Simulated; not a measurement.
**S on Ti(0001): change of the work function**

Aim: the work function of Ti(0001) at several coverages of S (fcc site), and the dipole that each adsorbate carries.

Method: plane-wave DFT, PBE, built-in PAW.

Report form: the programs' logs are mostly left out.

### Step 1. Starting point

The cell holds 4 atoms: 4 Ti. Its edges and angles: a = 2.950 Å, b = 2.950 Å, c = 25.027 Å, α = 90.0°, β = 90.0°, γ = 60.0°. Vacuum lies along c.

### Step 2. The clean slab

The bare slab comes first, as the zero from which every change is counted. The two lowest layers are held at bulk places and the upper ones relax. The dipole correction removes the false field that a one-sided slab makes across the periodic vacuum, so each face gets a flat vacuum level of its own.

input.yaml

```yaml
crystal:
  lattice:
    - [2.95, 0.0, 0.0]
    - [1.475, 2.5547749412, 0.0]
    - [0.0, 0.0, 25.0269]
  atoms:
    - { symbol: Ti, position: [0.6666666667, 0.6666666667, 0.3596130564] }
    - { symbol: Ti, position: [0.0, 0.0, 0.4532043521] }
    - { symbol: Ti, position: [0.6666666667, 0.6666666667, 0.5467956479] }
    - { symbol: Ti, position: [0.0, 0.0, 0.6403869436] }
kpoints:
  mp_grid: { grid: [12, 12, 1] }
hamiltonian:
  xc: pbe
scf:
  occupations: { method: fermi_dirac, width: 0.1 }
  convergence: { dr2_threshold: 1.0e-08 }
efield:
  axis: 3
  dipole_correction: true
  ramp_position: 0.97
  ramp_width: 0.06
relax:
  f_tol: 0.02
  max_steps: 60
  constraints: [{ sites: [0, 1] }]
output:
  write_potential: true
  write_density: true
  volumetric_format: npy
```

Run with:

```
$ dft run input.yaml --threads 4 --pin off --max-ram 16384MiB --backend cpu --events-out ev --progress --plain --runs-dir out
```

The job ended after 17 s (4 threads of Arm Neoverse N1, shared host; peak memory 0.5 GiB; 63 s of CPU time).

Relaxation path:

```csv
step,energy less that of the first step (eV),largest force component (eV/Å)
1,0.0000,0.6136
2,-0.0393,0.4318
3,-0.0561,0.0119
```

The run keeps the 6 symmetry operations that it works with, so distortions that break them were not tested.

The atoms that moved most (Å):

```csv
atom,dx,dy,dz,length
Ti4,0.000,0.000,-0.106,0.106
Ti3,0.000,0.000,0.068,0.068
```

Final coordinates:

```xyz
4
Lattice="2.9500 0.0000 0.0000 1.4750 2.5548 0.0000 0.0000 0.0000 25.0269" Properties=species:S:1:pos:R:3
Ti    2.9500    1.7032    9.0000
Ti    0.0000    0.0000   11.3423
Ti    2.9500    1.7032   13.7526
Ti    0.0000    0.0000   15.9213
```

This step gave:

| Property | Result |
| --- | --- |
| energy at zero smearing | -9996.7499 eV |
| work function, upper face | 4.373 eV |
| work function, lower face | 4.423 eV |
| dipole along the normal | 0.002104 e·Å |
| step between the vacuum levels | -0.05051 eV |

Running mean over 2.342 Å of the planar mean; the ramp of the sawtooth is left out. Electron's electrostatic potential energy less the Fermi level against z:

```csv
z (Å),electron's electrostatic potential energy less the Fermi level (eV)
3.5,4.42
4.0,4.42
4.5,4.42
5.0,4.40
5.5,4.36
6.0,4.24
6.5,3.89
7.0,2.89
7.5,0.393
8.0,-3.13
8.5,-5.88
9.0,-6.74
9.5,-6.71
10.0,-6.59
10.5,-6.56
11.0,-6.58
11.5,-6.56
12.0,-6.38
12.5,-6.24
13.0,-6.32
13.5,-6.57
14.0,-6.94
14.5,-7.53
15.0,-7.68
15.5,-7.32
16.0,-6.81
16.5,-5.57
17.0,-2.61
17.5,0.849
18.0,3.07
18.5,3.92
19.0,4.22
19.5,4.32
20.0,4.36
20.5,4.37
21.0,4.37
21.5,4.37
```

The relaxation took 3 steps and lowered the energy by 0.056 eV; the largest force on the free atoms ends at 0.012 eV/Å.

The work function of the upper face is 4.37 eV.

### Step 3. Adsorbate added, k-mesh 4×4×1, coverage 0.111 ML

System of this step: S/Ti(0001). The cell holds 37 atoms: 36 Ti and 1 S. Its edges and angles: a = 8.850 Å, b = 8.850 Å, c = 27.054 Å, α = 90.0°, β = 90.0°, γ = 60.0°. Vacuum lies along c.

The clean slab as it ended is repeated in the plane and the adsorbate is set on one face; the cell's size fixes the coverage, and the k-mesh shrinks with it to keep the sampling density about even. Adsorbate and upper layers relax, since the dipole depends on the height.

input.yaml

```yaml
crystal:
  lattice:
    - [8.8500000001, 0.0, 0.0]
    - [4.425, 7.6643248235, 0.0]
    - [0.0, 0.0, 27.0541961446]
  atoms:
    - { symbol: Ti, position: [0.2222222222, 0.2222222222, 0.3326655855] }
    - { symbol: Ti, position: [0.0, 0.0, 0.4192436522] }
    - { symbol: Ti, position: [0.2222222222, 0.2222222222, 0.5083353332] }
    - { symbol: Ti, position: [0.0, 0.0, 0.5884957215] }
    - { symbol: Ti, position: [0.2222222222, 0.5555555556, 0.3326655855] }
    - { symbol: Ti, position: [0.0, 0.3333333333, 0.4192436522] }
    - { symbol: Ti, position: [0.2222222222, 0.5555555556, 0.5083353332] }
    - { symbol: Ti, position: [0.0, 0.3333333333, 0.5884957215] }
[... 25 atom lines left out ...]
    - { symbol: Ti, position: [0.6666666667, 0.6666666667, 0.4192436522] }
    - { symbol: Ti, position: [0.8888888889, 0.8888888889, 0.5083353332] }
    - { symbol: Ti, position: [0.6666666667, 0.6666666667, 0.5884957215] }
    - { symbol: S, position: [0.1111111111, 0.1111111111, 0.6673344145] }
kpoints:
  mp_grid: { grid: [4, 4, 1] }
hamiltonian:
  xc: pbe
scf:
  occupations: { method: fermi_dirac, width: 0.1 }
  convergence: { dr2_threshold: 1.0e-08 }
efield:
  axis: 3
  dipole_correction: true
  ramp_position: 0.97
  ramp_width: 0.06
relax:
  f_tol: 0.02
  max_steps: 60
  constraints:
    - { sites: [0, 1, 4, 5, 8, 9, 12, 13, 16, 17, 20, 21, 24, 25, 28, 29, 32, 33] }
output:
  write_potential: true
  write_density: true
  volumetric_format: npy
```

It took 18 min on 4 threads; peak memory 7.9 GiB.

Step by step:

```csv
step,energy less that of the first step (eV),largest force component (eV/Å)
1,0.0000,3.0817
2,-0.6594,1.7558
3,-0.8764,0.1799
4,-0.8903,0.1214
5,-0.8934,0.0186
```

The run keeps the 6 symmetry operations that it works with, so distortions that break them were not tested.

The atoms that moved most (Å):

```csv
atom,dx,dy,dz,length
S37,0.000,0.000,-0.455,0.455
Ti4,-0.055,-0.032,0.047,0.079
Ti8,0.000,0.063,0.047,0.079
Ti16,0.055,-0.032,0.047,0.079
Ti35,0.000,0.000,-0.038,0.038
Ti23,0.000,0.000,-0.038,0.038
Ti31,0.000,0.000,-0.038,0.038
Ti24,0.000,-0.035,-0.003,0.035
```

Final coordinates:

```xyz
37
Lattice="8.8500 0.0000 0.0000 4.4250 7.6643 0.0000 0.0000 0.0000 27.0542" Properties=species:S:1:pos:R:3
Ti    2.9500    1.7032    9.0000
Ti    0.0000    0.0000   11.3423
Ti    2.9395    1.6971   13.7810
Ti   -0.0547   -0.0316   15.9686
Ti    4.4250    4.2580    9.0000
Ti    1.4750    2.5548   11.3423
Ti    4.4206    4.2605   13.7374
Ti    1.4750    2.6179   15.9686
Ti    5.9000    6.8127    9.0000
Ti    2.9500    5.1095   11.3423
Ti    5.9000    6.8249   13.7810
Ti    2.9420    5.1142   15.8906
Ti    5.9000    1.7032    9.0000
Ti    2.9500    0.0000   11.3423
Ti    5.9000    1.6981   13.7374
Ti    3.0047   -0.0316   15.9686
Ti    7.3750    4.2580    9.0000
Ti    4.4250    2.5548   11.3423
Ti    7.3794    4.2605   13.7374
Ti    4.4552    2.5722   15.9181
Ti    8.8500    6.8127    9.0000
Ti    5.9000    5.1095   11.3423
Ti    8.8504    6.8125   13.7143
Ti    5.9000    5.0747   15.9181
Ti    8.8500    1.7032    9.0000
Ti    5.9000    0.0000   11.3423
Ti    8.8605    1.6971   13.7810
Ti    5.9000   -0.0092   15.8906
Ti   10.3250    4.2580    9.0000
Ti    7.3750    2.5548   11.3423
Ti   10.3250    4.2584   13.7143
Ti    7.3448    2.5722   15.9181
Ti   11.8000    6.8127    9.0000
Ti    8.8500    5.1095   11.3423
Ti   11.7996    6.8125   13.7143
Ti    8.8580    5.1142   15.8906
S     1.4750    0.8516   17.5991
```

Numbers from this step:

- energy at zero smearing: -90876.3175 eV
- work function, upper face: 4.501 eV
- work function, lower face: 4.418 eV
- dipole along the normal: -0.03134 e·Å
- step between the vacuum levels: 0.08361 eV

Running mean over 2.342 Å of the planar mean; the ramp of the sawtooth is left out. Electron's electrostatic potential energy less the Fermi level against z:

z (Å), electron's electrostatic potential energy less the Fermi level (eV) and a bar from the least value:
```
      3.5       4.42 ##############################
      4.0       4.42 ##############################
      4.5       4.41 ##############################
      5.0       4.40 ##############################
      5.5       4.36 ##############################
      6.0       4.23 #############################
      6.5       3.88 ############################
      7.0       2.89 ##########################
      7.5       0.39 ####################
      8.0      -3.13 ###########
      8.5      -5.87 ####
      9.0      -6.74 ##
      9.5      -6.71 ##
     10.0      -6.59 ##
     10.5      -6.56 ###
     11.0      -6.58 ##
     11.5      -6.57 ##
     12.0      -6.41 ###
     12.5      -6.29 ###
     13.0      -6.35 ###
     13.5      -6.57 ##
     14.0      -6.90 ##
     14.5      -7.44 
     15.0      -7.57 
     15.5      -7.26 #
     16.0      -6.92 ##
     16.5      -6.01 ####
     17.0      -3.32 ###########
     17.5       0.04 ###################
     18.0       2.32 #########################
     18.5       3.38 ###########################
     19.0       4.02 #############################
     19.5       4.37 ##############################
     20.0       4.47 ##############################
     20.5       4.49 ##############################
     21.0       4.50 ##############################
     21.5       4.50 ##############################
     22.0       4.50 ##############################
     22.5       4.50 ##############################
     23.0       4.50 ##############################
     23.5       4.50 ##############################
```

The relaxation took 5 steps and lowered the energy by 0.89 eV; the largest force on the free atoms ends at 0.019 eV/Å.

The covered face has 4.50 eV, +0.13 eV against the clean one; the bare back face has moved by -0.01 eV, a measure of how thin the slab is.

### Step 4. The covered slab, k-mesh 6×6×1, coverage 0.25 ML

System of this step: S/Ti(0001). The cell holds 17 atoms: 16 Ti and 1 S. Cell: a = 5.900 Å, b = 5.900 Å, c = 27.054 Å, α = 90.0°, β = 90.0°, γ = 60.0°. Vacuum lies along c.

Another coverage, to see how the dipoles act on each other as their distance changes.

input.yaml

```yaml
crystal:
  lattice:
    - [5.9, 0.0, 0.0]
    - [2.95, 5.1095498824, 0.0]
    - [0.0, 0.0, 27.0541961446]
  atoms:
    - { symbol: Ti, position: [0.3333333333, 0.3333333333, 0.3326655855] }
    - { symbol: Ti, position: [0.0, 0.0, 0.4192436522] }
    - { symbol: Ti, position: [0.3333333333, 0.3333333333, 0.5083353332] }
    - { symbol: Ti, position: [0.0, 0.0, 0.5884957215] }
    - { symbol: Ti, position: [0.3333333333, 0.8333333333, 0.3326655855] }
    - { symbol: Ti, position: [0.0, 0.5, 0.4192436522] }
    - { symbol: Ti, position: [0.3333333333, 0.8333333333, 0.5083353332] }
    - { symbol: Ti, position: [0.0, 0.5, 0.5884957215] }
    - { symbol: Ti, position: [0.8333333333, 0.3333333333, 0.3326655855] }
    - { symbol: Ti, position: [0.5, 0.0, 0.4192436522] }
    - { symbol: Ti, position: [0.8333333333, 0.3333333333, 0.5083353332] }
    - { symbol: Ti, position: [0.5, 0.0, 0.5884957215] }
    - { symbol: Ti, position: [0.8333333333, 0.8333333333, 0.3326655855] }
    - { symbol: Ti, position: [0.5, 0.5, 0.4192436522] }
    - { symbol: Ti, position: [0.8333333333, 0.8333333333, 0.5083353332] }
    - { symbol: Ti, position: [0.5, 0.5, 0.5884957215] }
    - { symbol: S, position: [0.1666666667, 0.1666666667, 0.6673344145] }
kpoints:
  mp_grid: { grid: [6, 6, 1] }
hamiltonian:
  xc: pbe
scf:
  occupations: { method: fermi_dirac, width: 0.1 }
  convergence: { dr2_threshold: 1.0e-08 }
efield:
  axis: 3
  dipole_correction: true
  ramp_position: 0.97
  ramp_width: 0.06
relax:
  f_tol: 0.02
  max_steps: 60
  constraints: [{ sites: [0, 1, 4, 5, 8, 9, 12, 13] }]
output:
  dos: { projected: true, e_range: [-8, 4] }
  write_potential: true
  write_density: true
  volumetric_format: npy
  elf: true
```

Wall time 3.4 min (4 threads); peak memory 2.4 GiB; 13 min of CPU time.

Relaxation path:

```csv
step,energy less that of the first step (eV),largest force component (eV/Å)
1,0.0000,3.1570
2,-0.6487,1.7911
3,-0.8548,0.1258
4,-0.8629,0.0817
5,-0.8647,0.0104
```

The run keeps the 6 symmetry operations that it works with, so distortions that break them were not tested.

The atoms that moved most (Å):

```csv
atom,dx,dy,dz,length
S17,0.000,0.000,-0.449,0.449
Ti8,0.000,0.048,0.032,0.058
Ti4,-0.042,-0.024,0.032,0.058
Ti12,0.042,-0.024,0.032,0.058
Ti15,0.000,0.000,-0.052,0.052
Ti16,0.000,0.000,-0.017,0.017
Ti7,0.000,0.009,-0.001,0.009
Ti3,-0.008,-0.004,-0.001,0.009
```

The relaxed structure:

```cif
data_structure
_symmetry_space_group_name_H-M 'P 1'
_symmetry_Int_Tables_number 1
_cell_length_a 5.9000
_cell_length_b 5.9000
_cell_length_c 27.0542
_cell_angle_alpha 90.000
_cell_angle_beta 90.000
_cell_angle_gamma 60.000
_cell_volume 815.59
loop_
_atom_site_label
_atom_site_type_symbol
_atom_site_fract_x
_atom_site_fract_y
_atom_site_fract_z
_atom_site_occupancy
Ti1 Ti 0.33333 0.33333 0.33267 1
Ti2 Ti 0.00000 0.00000 0.41924 1
Ti3 Ti 0.33245 0.33245 0.50831 1
Ti4 Ti 0.99530 0.99530 0.58969 1
Ti5 Ti 0.33333 0.83333 0.33267 1
Ti6 Ti 0.00000 0.50000 0.41924 1
Ti7 Ti 0.33245 0.83509 0.50831 1
Ti8 Ti 0.99530 0.50940 0.58969 1
Ti9 Ti 0.83333 0.33333 0.33267 1
Ti10 Ti 0.50000 0.00000 0.41924 1
Ti11 Ti 0.83509 0.33245 0.50831 1
Ti12 Ti 0.50940 0.99530 0.58969 1
Ti13 Ti 0.83333 0.83333 0.33267 1
Ti14 Ti 0.50000 0.50000 0.41924 1
Ti15 Ti 0.83333 0.83333 0.50642 1
Ti16 Ti 0.50000 0.50000 0.58786 1
S17 S 0.16667 0.16667 0.65075 1
```

This step gave:

```
energy at zero smearing        : -40892.5637 eV
work function, upper face      : 4.720 eV
work function, lower face      : 4.412 eV
dipole along the normal        : -0.05135 e·Å
step between the vacuum levels : 0.3082 eV
```

The density of states has structure finer than the step of the table below, so its rows give means over 0.25 eV, whole bins alone (the curve runs from -8 to 0.78 eV). Peaks (eV: height): -1.860: 36.2, -1.710: 44.8, -0.750: 34.4, -0.690: 41.2, -0.630: 111, 0.240: 48.0, 0.420: 43.1.

Density of states against energy, zero at the Fermi level; means over each step:

```csv
energy (eV),density of states (states/eV a cell)
-6.00,0
-5.75,0.143
-5.50,1.18
-5.25,1.23
-5.00,1.26
-4.75,2.07
-4.50,3.74
-4.25,3.68
-4.00,3.01
-3.75,13.5
-3.50,9.70
-3.25,3.78
-3.00,4.63
-2.75,9.00
-2.50,6.23
-2.25,17.1
-2.00,14.8
-1.75,25.2
-1.50,19.9
-1.25,19.0
-1.00,19.9
-0.75,34.5
-0.50,20.5
-0.25,20.3
0.00,31.4
0.25,33.6
0.50,31.5
```

Projected DOS per atom over height of the atomic layer and energy from the Fermi level. Layers: Ti4 Ti4 Ti4 Ti4 S from below.

Ten even steps from '0' (0.0 states/eV) to '9' (5.4 states/eV), each cell a mean:
```
43230
52230
31120
23230
22220
12220
22221
12110
00000
00001
00003
00019
00001
00000
00000
00000
00000
00000
00000
00000
00000
00000
```
Columns: height of the atomic layer (Å) from 9 to 17.6 (not evenly spaced); rows upwards: energy from the Fermi level (eV) from -7.96 to 0.745.

Electrostatic potential energy in the ca plane at fractional y = 0.000, with atoms of Ti within 0.2 Å of it. With pseudopotentials it is smooth inside the atoms' cores, unlike the true potential.

Ten even steps from '0' (-36 eV) to '9' (7 eV), each cell a mean:
```
89987300037899998610004899999999999999999999
88888521368888888741136899999999999999999999
66788876788876678876678999999999999999999999
44689988899864468988889999999999999999999999
55789887888875578887788999999999999999999999
77888744578887788864357899999999999999999999
88887400148888888620015899999999999999999999
99987200027999998510004799999999999999999999
89987300037999998620005899999999999999999999
88888521368888888752247889999999999999999999
66788876788876678887778877899999999999999999
44689988899864468888888766899999999999999999
55789887889875568888888767899999999999999999
77888744578887788865467888999999999999999999
88887400148888888730026899999999999999999999
99987200027999998610004799999999999999999999
```
Columns run along c (16.0 Å, from fractional 0.32 to 0.92 of the cell; values clipped at the 3rd and 97th percentile), rows up along a (5.9 Å). Atoms in or near the plane, at fractional coordinates: Ti at (0.42, 0.00), Ti at (0.59, 0.00), Ti at (0.42, 0.50), Ti at (0.59, 0.51).

ELF in the ca plane at fractional y = 0.000, with atoms of Ti within 0.2 Å of it. It is the smooth field of the valence electrons, not physical close to the nuclei.

Ten even steps from '0' (0.00) to '9' (0.85), each cell a mean:
```
56752563642566775265373001100000000000000000
22342256522432344136651000000000000000000000
21123212123211112322222221000000000000000000
32125532344213212443234432000000000000000000
22124322234212212432223331000000000000000000
11232134312321123223431110000000000000000000
34542366632454564256572000000000000000000000
77752641552578885263164012210000000000000000
56752563642566775255473256642100000000000000
22342256522432244225532689875210000000000000
21123212123211212321125999986410000000000000
32125532345213312442247999997420000000000000
22124321234212212432137999987420000000000000
11232134212321123223323899985310000000000000
34542366632454565246662478753200000000000000
77752641552578885263164134421000000000000000
```
Columns run along c (16.0 Å, from fractional 0.32 to 0.92 of the cell), rows up along a (5.9 Å). Atoms in or near the plane, at fractional coordinates: Ti at (0.42, 0.00), Ti at (0.59, 0.00), Ti at (0.42, 0.50), Ti at (0.59, 0.51).

Valence density in the ca plane at fractional y = 0.000, with atoms of Ti within 0.2 Å of it. It is the smooth field of the valence electrons, not physical close to the nuclei.

Ten steps, logarithmic in the rise over the least value, from '0' (0.00 × 1e0 e/Å³) to '9' (9.73 × 1e0 e/Å³), each cell a mean:
```
22223699852222222379984100000000000000000000
22222367632222222257762100000000000000000000
33222233322223322223331100000000000000000000
44322222222234432222221100000000000000000000
43322222222233332222221100000000000000000000
22222345422222322235542100000000000000000000
22222588742222222368973100000000000000000000
22223699963222222479985210000000000000000000
22223699852222222369984221100000000000000000
22222367632222222246653332210000000000000000
33222233322223322223333343210000000000000000
44322222222234432222223444320000000000000000
43322222222223432222223444310000000000000000
22222345422222322234533333210000000000000000
22222588742222222358873222100000000000000000
22223699962222222379984211000000000000000000
```
Columns run along c (16.0 Å, from fractional 0.32 to 0.92 of the cell), rows up along a (5.9 Å). Atoms in or near the plane, at fractional coordinates: Ti at (0.42, 0.00), Ti at (0.59, 0.00), Ti at (0.42, 0.50), Ti at (0.59, 0.51).

The relaxation took 5 steps and lowered the energy by 0.86 eV; the largest force on the free atoms ends at 0.010 eV/Å.

By hand: a sheet of dipoles makes a step −p/(ε₀A) in the electron's potential. With e/ε₀ = 180.95 V·Å, p = -0.05135 e·Å and A = 30.15 Å², that is −180.95 × (-0.05135) / 30.15 = +0.308 eV, and the two vacuum levels of the run differ by +0.308 eV.

The covered face has 4.72 eV, +0.35 eV against the clean one; the bare back face has moved by -0.01 eV, a measure of how thin the slab is.

[end of part 1 of 2]

[Logs are printed without paths, hosts, clocks, repeated set-up lines and the standing remarks that a program may print on its own settings, such as how far it seeks lower states.]

[Hosts, paths, dates, database ids (printed as entryN), source tags and the programs' standing remarks are cut or masked in the printed files.]

[Maps of the electrostatic potential energy from the program leave out the sawtooth potential of an applied field or a dipole correction, so their vacuum need not be flat; planar profiles and work functions include it.]

[The density of states shown here was stored with 400 of the rows of the run's finer table, so its peaks can read low, often by over a quarter, or be missed, and its means over a window can be off by a tenth or more.]
